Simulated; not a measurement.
# A low-energy model for TcCl2 (1T sheet): bands, U and J, part 2 of 3

Aim: U, U′ and J for the Tc t2g shell of TcCl2 (1T sheet).

Non-magnetic PBEsol, then constrained RPA, plane waves, PAW.

So far. Step 3 (Constrained RPA: Tc t2g, bands v3 to v1, 6×6×1 mesh …): On the Tc t2g shell, screening brings the on-site interaction from 12.2 eV down to U = 3.32 eV.

### 4. Constrained RPA: Tc d, bands v3 to c2, 6×6×1 mesh, medium accuracy

Level of this step: constrained RPA on PBEsol, plane waves, PAW.

input.yaml

```yaml
crystal:
  lattice:
    - [0.0, 2.28695638, 2.28695638]
    - [2.28695638, -2.28695638, 0.0]
    - [17.38503569, 17.38503569, -17.38503569]
  atoms:
    - { symbol: Tc, position: [0.0, 0.0, 0.3180797022] }
    - { symbol: Cl, position: [0.3333333333, 0.6666666667, 0.3689286205] }
    - { symbol: Cl, position: [0.6666666667, 0.3333333333, 0.2672307839] }
  periodic: [true, true, false]
kpoints:
  mp_grid: { grid: [9, 9, 1] }
hamiltonian:
  xc: pbesol
scf:
  occupations: { method: gaussian, width: 0.08 }
  n_extra_bands: 19
  max_iter: 150
  lower_state_search: "off"
output:
  crpa:
    kmesh: [6, 6, 1]
    target_bands: [v3, c2]
    projections: [{ species: Tc, l: d, shell: 4 }]
  local_orbitals:
    kmesh: [12, 12, 1]
    orbitals: [{ species: Tc, l: d, shell: 4 }]
    window: { bands: [v3, c2] }
    seedname: lo
```

The run is started by

```console
dft run input.yaml --threads 8 --pin off --max-ram 14745MiB --backend cpu --events-out ev --progress --plain --runs-dir out
```

Numbers of over 12 decimals in the logs are rounded to 6 here.

The program printed:

```text
[...]
Crystal: 3 atoms, lattice volume = 272.780 Å³
Basis set: ecut = 500 eV, 6859 PW (Γ)
Bands: 34, of which v1, the nominal top of the filled ones, is band 15 counted from 1 (14 counted from 0)
Symmetry: 12 space group operations
[...]
k-points: 12 of 81
[...]
SCF iter   1: F=—  HF=-7460.734324 eV  |F-HF|=—  |Δ(HF+E_count)|=         —  Δρ=3.09e-2  dr2=4.08e0  ethr=3.10e-3  ⟨swp⟩=11.9  Hψ=3358  notcnv=0  defer=93
[...]
SCF iter   9: F=-7459.939084 eV  HF=-7459.939084 eV  |F-HF|=1.16e-8  |Δ(HF+E_count)|=   8.86e-7  Δρ=2.78e-6  dr2=1.93e-8  ethr=3.45e-10  ⟨swp⟩=18.3  Hψ=4096  notcnv=0
SCF 1 converged in 9 iterations: F = -7459.939084 eV  dr2 = 1.93e-8
[...]
cRPA screening: q 1/36
cRPA screening: q 2/36
cRPA screening: q 8/36 (q-point 3)
cRPA screening: q 14/36 (q-point 4)
cRPA screening: q 17/36 (q-point 8)
cRPA screening: q 23/36 (q-point 9)
cRPA screening: q 35/36 (q-point 15)
SCF converged after 9 iterations
Free energy (F): -7459.939084 eV
[...]
Internal energy: -7459.928555 eV  (E = F + TS)
E sigma→0 (E₀):  -7459.933819 eV
Entropy (-TS):   -0.010529 eV (-3.510 meV/atom)
Fermi energy:    -3.769893 eV
[...]
--- Band table (eV; the first three rows and the last of 12) ---
  k-point 0: bands = [... 11 lower, -7.7528, -5.8699, -5.5601, -5.5601, -3.1795, -3.1795, -0.9811, -0.3988, ... 15 higher]
  k-point 1: bands = [... 11 lower, -8.0301, -5.8582, -5.3631, -5.2407, -3.4077, -3.1776, -0.5727, -0.1418, ... 15 higher]
  k-point 2: bands = [... 11 lower, -8.4443, -6.1778, -4.8562, -4.6697, -3.3647, -3.0947, 0.2797, 0.5541, ... 15 higher]
  k-point 11: bands = [... 11 lower, -10.1163, -4.6122, -4.6122, -4.4374, -2.5806, -2.5806, 1.8019, 3.0350, ... 15 higher]
  the weakly bound empty levels are not read free of the cell's end (no_gap_told)
[...]
bands read: the sum over 34 bands ends inside a degenerate multiplet in 2 slots, whose members it reads at an even weight; the widest, k=14: bands 34 to 35 (counted from 1) at 1/2 each
  χ-basis size per q: N_G = 939..1011
[...]
Site 0, 4D, 5 of 5 d orbitals (Wannier functions 1, 2, 3, 4, 5; wannier90's mr 1, 2, 3, 4, 5):
      screened: U = 3.9685 eV, U' = 3.3463 eV, J = 0.2881 eV
      screened d-shell averages: U_bar = F0 = 3.4707 eV, J_bar = 0.4126 eV
      screened, to within: U = 1.2e-2 eV, U' = 1.2e-2 eV, J = 5.5e-4 eV
      screened d-shell averages, to within: U_bar = 1.1e-2 eV, J_bar = 7.7e-4 eV
      bare: V = 11.7450 eV, V' = 10.8570 eV, J = 0.3927 eV
      bare d-shell averages: V_bar = F0 = 11.0346 eV, J_bar = 0.5703 eV
[...]
```

Run time: 96 s. Hardware: 8 threads of Arm Neoverse V2, shared host; peak memory 2.9 GiB; 12 min of CPU time.

This step gave:

| Item | Value |
| --- | --- |
| U | 3.968 eV |
| U prime (inter-orbital) | 3.346 eV |
| J | 0.2881 eV |
| bare V | 11.74 eV |
| bare J | 0.3927 eV |
| stated bound on U | 0.01184 eV |
| U over bare V | 0.3379 |
| electrons in the window | 5.000 |
| head of the constrained inverse dielectric matrix | 0.6961 |
| least eigenvalue of the projection's overlap | 0.5770 |
| target functions | 5 |
| bands in the sums | 34 |
| r.m.s. miss of the model bands | 8.00e-4 eV |
| width of the target bands | 5.077 eV |
| weight of the projected orbitals in the window | 0.7720 |

On the Tc d shell, screening brings the on-site interaction from 11.7 eV down to U = 3.97 eV.

Kanamori averages over each shell's functions. Crpa shells, by row:

```csv
site,element,shell,orbitals,U (eV),U' (eV),J (eV),bare V (eV),bare V' (eV),bare J (eV),bound on U (eV)
1,Tc,4D,5,3.968,3.346,0.2881,11.74,10.86,0.3927,0.01184
```

Density-density elements U_iijj, eV. U matrix, by row:

```csv
orbital,Tc1 dz2,Tc1 dxz,Tc1 dyz,Tc1 dx2-y2,Tc1 dxy
Tc1 dz2,3.724,3.417,3.417,3.074,3.199
Tc1 dxz,3.417,4.132,3.441,3.271,3.441
Tc1 dyz,3.417,3.441,4.132,3.271,3.441
Tc1 dx2-y2,3.074,3.271,3.271,3.724,3.49
Tc1 dxy,3.199,3.441,3.441,3.49,4.132
```

Exchange elements U_ijji, eV. J matrix, by row:

```csv
orbital,Tc1 dz2,Tc1 dxz,Tc1 dyz,Tc1 dx2-y2,Tc1 dxy
Tc1 dz2,-,0.23,0.23,0.325,0.322
Tc1 dxz,0.23,-,0.332,0.291,0.332
Tc1 dyz,0.23,0.332,-,0.291,0.332
Tc1 dx2-y2,0.325,0.291,0.291,-,0.199
Tc1 dxy,0.322,0.332,0.332,0.199,-
```

Projected local orbitals of the target window. Electronic bands along the path, in eV, zero at the Fermi level; # counts the bands kept:

```csv
point,#1,#2,#3,#4,#5
Γ,-2.10,-1.79,-1.79,0.59,0.59
halfway,-2.51,-0.94,-0.76,0.53,0.72
M,-3.11,0.04,0.26,1.00,1.97
halfway,-2.18,-0.24,-0.02,0.74,1.80
K,-0.84,-0.84,-0.67,1.19,1.19
halfway,-1.88,-1.60,-0.23,0.38,0.99
Γ,-2.10,-1.79,-1.79,0.59,0.59
```

The same for Kohn-Sham, solved directly:

```csv
point,#1,#2,#3,#4,#5
Γ,-2.10,-1.79,-1.79,0.59,0.59
M,-3.11,0.04,0.26,1.00,1.97
K,-0.84,-0.84,-0.67,1.19,1.19
Γ,-2.10,-1.79,-1.79,0.59,0.59
```

The first set of electronic bands as a text plot (rows in eV):

```
    1.9 |                 **********
    1.7 |               **          **       *****
    1.4 |                             ***  **     **
    1.2 |             **                 **
    1.0 |               ********        *           **
    0.8 |         ******        ********   **
    0.6 |***********                         **       ***********
    0.4 |   ******                             **************
    0.2 |                 *********          *******
    0.0 |               ********** **
   -0.3 |             **          ****     **       **
   -0.5 |           **               ****
   -0.7 |         ****                *****           ***
   -0.9 |         **                     **
   -1.1 |       **                      *  **            **
   -1.3 |     **                      **     **            **
   -1.5 |   ****                               **********
   -1.7 |*****                       *            **     ********
   -1.9 |                           *               *********
   -2.2 |*******                   *                         ****
   -2.4 |       **                *
   -2.6 |         **            **
   -2.8 |           ****       *
   -3.0 |               *******
         Γ                   M           K                      Γ
```

Onsite levels, by row:

```csv
orbital,level less Fermi level (eV)
Tc1 dz2,0.9198
Tc1 dxz,-1.115
Tc1 dyz,-1.115
Tc1 dx2-y2,0.9198
Tc1 dxy,-1.115
```

Largest distinct elements between sites. Hoppings, by row:

```csv
from,to,cell,distance (Å),t (eV)
Tc1 dxz,Tc1 dxz,-1 -1 0,3.234,-0.646
Tc1 dx2-y2,Tc1 dx2-y2,0 -1 0,3.234,-0.2528
Tc1 dz2,Tc1 dz2,-1 -1 0,3.234,-0.1853
Tc1 dxy,Tc1 dxy,1 1 0,3.234,0.1439
Tc1 dx2-y2,Tc1 dx2-y2,0 2 0,6.468,0.1249
Tc1 dz2,Tc1 dx2-y2,1 0 0,3.234,-0.117
Tc1 dz2,Tc1 dz2,-2 -2 0,6.468,0.0834
Tc1 dxy,Tc1 dz2,0 -1 0,3.234,0.0745
Tc1 dz2,Tc1 dx2-y2,2 0 0,6.468,0.0719
Tc1 dz2,Tc1 dxy,-2 -1 0,5.602,0.0707
Tc1 dyz,Tc1 dx2-y2,-1 0 0,3.234,-0.0645
Tc1 dx2-y2,Tc1 dxz,1 -1 0,5.602,0.0613
```

### 5. Constrained RPA: Tc t2g + anion p, bands v9 to v1, 6×6×1 mesh, medium accuracy

input.yaml, the sections that differ from step 4:

```yaml
output:
  crpa:
    kmesh: [6, 6, 1]
    target_bands: [v9, v1]
    projections:
      - { species: Tc, l: d, shell: 4, orbitals: [dxz, dyz, dxy] }
      - { species: Cl, l: p, shell: 3 }
  local_orbitals:
    kmesh: [12, 12, 1]
    orbitals:
      - { species: Tc, l: d, shell: 4, orbitals: [dxz, dyz, dxy] }
      - { species: Cl, l: p, shell: 3 }
    window: { bands: [v9, v1] }
    seedname: lo
# crystal, kpoints, hamiltonian, scf: as in step 4
```

The program printed:

```text
[...]
Crystal: 3 atoms, lattice volume = 272.780 Å³
Basis set: ecut = 500 eV, 6859 PW (Γ)
Bands: 34, of which v1, the nominal top of the filled ones, is band 15 counted from 1 (14 counted from 0)
Symmetry: 12 space group operations
[...]
k-points: 12 of 81
[...]
SCF iter   1: F=—  HF=-7460.734324 eV  |F-HF|=—  |Δ(HF+E_count)|=         —  Δρ=3.09e-2  dr2=4.08e0  ethr=3.10e-3  ⟨swp⟩=11.9  Hψ=3358  notcnv=0  defer=93
[...]
SCF iter   9: F=-7459.939084 eV  HF=-7459.939084 eV  |F-HF|=1.16e-8  |Δ(HF+E_count)|=   8.86e-7  Δρ=2.78e-6  dr2=1.93e-8  ethr=3.45e-10  ⟨swp⟩=18.3  Hψ=4096  notcnv=0
SCF 1 converged in 9 iterations: F = -7459.939084 eV  dr2 = 1.93e-8
[...]
cRPA screening: q 1/36
cRPA screening: q 2/36
cRPA screening: q 6/36 (q-point 3)
cRPA screening: q 10/36 (q-point 4)
cRPA screening: q 12/36 (q-point 8)
cRPA screening: q 14/36 (q-point 9)
cRPA screening: q 18/36 (q-point 10)
cRPA screening: q 22/36 (q-point 11)
cRPA screening: q 26/36 (q-point 12)
cRPA screening: q 28/36 (q-point 15)
cRPA screening: q 30/36 (q-point 16)
cRPA screening: q 34/36 (q-point 17)
cRPA screening: q 36/36 (q-point 22)
SCF converged after 9 iterations
Free energy (F): -7459.939084 eV
[...]
Internal energy: -7459.928555 eV  (E = F + TS)
E sigma→0 (E₀):  -7459.933819 eV
Entropy (-TS):   -0.010529 eV (-3.510 meV/atom)
Fermi energy:    -3.769893 eV
[...]
--- Band table (eV; the first three rows and the last of 12) ---
  k-point 0: bands = [... 11 lower, -7.7528, -5.8699, -5.5601, -5.5601, -3.1795, -3.1795, -0.9811, -0.3988, ... 15 higher]
  k-point 1: bands = [... 11 lower, -8.0301, -5.8582, -5.3631, -5.2407, -3.4077, -3.1776, -0.5727, -0.1418, ... 15 higher]
  k-point 2: bands = [... 11 lower, -8.4443, -6.1778, -4.8562, -4.6697, -3.3647, -3.0947, 0.2797, 0.5541, ... 15 higher]
  k-point 11: bands = [... 11 lower, -10.1163, -4.6122, -4.6122, -4.4374, -2.5806, -2.5806, 1.8019, 3.0350, ... 15 higher]
  the weakly bound empty levels are not read free of the cell's end (no_gap_told)
[...]
χ-basis size per q: N_G = 939..1011
[...]
Each shell's averages of U are screened by what lies outside the whole window alone: parameters of one model of all the shells.
    Site 0, 4D, 3 of 5 d orbitals (Wannier functions 1, 2, 3; wannier90's mr 2, 3, 5):
      screened: U = 3.8358 eV, U' = 3.0221 eV, J = 0.3802 eV
      screened, to within: U = 1.1e-2 eV, U' = 1.1e-2 eV, J = 1.2e-3 eV
      bare: V = 14.0320 eV, V' = 12.8929 eV, J = 0.5530 eV
    Site 1, 3P, 3 of 3 p orbitals (Wannier functions 4, 5, 6; wannier90's mr 1, 2, 3):
      screened: U = 4.6054 eV, U' = 3.5886 eV, J = 0.4289 eV
      screened, to within: U = 1.2e-2 eV, U' = 1.2e-2 eV, J = 1.0e-3 eV
      bare: V = 13.2909 eV, V' = 11.6751 eV, J = 0.6690 eV
    Site 2, 3P, 3 of 3 p orbitals (Wannier functions 7, 8, 9; wannier90's mr 1, 2, 3):
      screened: U = 4.6054 eV, U' = 3.5886 eV, J = 0.4289 eV
      screened, to within: U = 1.2e-2 eV, U' = 1.2e-2 eV, J = 1.0e-3 eV
      bare: V = 13.2909 eV, V' = 11.6751 eV, J = 0.6690 eV
[...]
```

Wall time 3.2 min (8 threads); peak memory 3 GiB; 24 min of CPU time.

Numbers from this step:

* U: 3.836 eV
* U prime (inter-orbital): 3.022 eV
* J: 0.3802 eV
* bare V: 14.03 eV
* bare J: 0.5530 eV
* stated bound on U: 0.01010 eV
* U over bare V: 0.2734
* electrons in the window: 17.00
* head of the constrained inverse dielectric matrix: 0.6093
* least eigenvalue of the projection's overlap: 0.5847
* target functions: 9
* bands in the sums: 30
* r.m.s. miss of the model bands: 4.35e-4 eV
* width of the target bands: 8.910 eV
* weight of the projected orbitals in the window: 0.9631

On the Tc t2g shell, screening brings the on-site interaction from 14.0 eV down to U = 3.84 eV.

Kanamori averages over each shell's functions. Crpa shells, by row:

```csv
site,element,shell,orbitals,U (eV),U' (eV),J (eV),bare V (eV),bare V' (eV),bare J (eV),bound on U (eV)
1,Tc,4D,3,3.836,3.022,0.3802,14.03,12.89,0.553,0.0101
2,Cl,3P,3,4.605,3.589,0.4289,13.29,11.68,0.669,0.01122
3,Cl,3P,3,4.605,3.589,0.4289,13.29,11.68,0.669,0.01122
```

Projected local orbitals of the target window. Electronic bands along the path, in eV, zero at the Fermi level; # counts the bands kept:

```csv
point,#6,#7,#8,#9
Γ,-3.98,-2.10,-1.79,-1.79
halfway,-4.75,-2.51,-0.94,-0.76
M,-4.93,-3.11,0.04,0.26
halfway,-5.76,-2.18,-0.24,-0.02
K,-6.35,-0.84,-0.84,-0.67
halfway,-5.14,-1.88,-1.60,-0.23
Γ,-3.98,-2.10,-1.79,-1.79
```

The same for Kohn-Sham, solved directly:

```csv
point,#6,#7,#8,#9
Γ,-3.98,-2.10,-1.79,-1.79
M,-4.93,-3.11,0.04,0.26
K,-6.35,-0.84,-0.84,-0.67
Γ,-3.98,-2.10,-1.79,-1.79
```

The first set of electronic bands as a text plot (rows in eV, shown from -8.0 to 0.3 only):

```
    0.1 |               ************         *******
   -0.3 |             ****        ******   **       **
   -0.6 |         ****               ******           ***
   -0.9 |       ****                    *****            **
   -1.3 |     ****                    **     *****         **
   -1.6 |*****                       *         ******************
   -2.0 |*****                      *               *************
   -2.3 |     ****                **
   -2.7 |         ****          **
   -3.0 |             **********
   -3.4 |
   -3.7 |
   -4.0 |***                                                 ****
   -4.4 |   ****                                           *****
   -4.7 |   **  ********                                 ****
   -5.1 |     ****      ********                    *********
   -5.4 | ******  ****          **                **  *****  ***
   -5.8 |*            ***************        *****  *****       *
   -6.1 |*****************         * ****  **     **     ********
   -6.5 |   **            ************************    ***  **
   -6.8 |     **  ********************       **   **     **
   -7.1 |       ****                  ***  **       *****
   -7.5 |       *****************************************
   -7.8 |   ****      **              ***  *******       ****
         Γ                   M           K                      Γ
```

(Continued in part 3 of 3.)

[Paths, hosts, dates, memory and timing lines, banners, echoed tables and standing remarks are left out of the program output.]

[Logs are printed without paths, hosts, clocks, repeated set-up lines and the standing remarks that a program may print on its own settings, such as how far it seeks lower states.]

[Runs of the session that timed out or met a known fault of the program may be left out.]

[Hosts, paths, dates, database ids (printed as entryN), source tags and the programs' standing remarks are cut or masked in the printed files.]
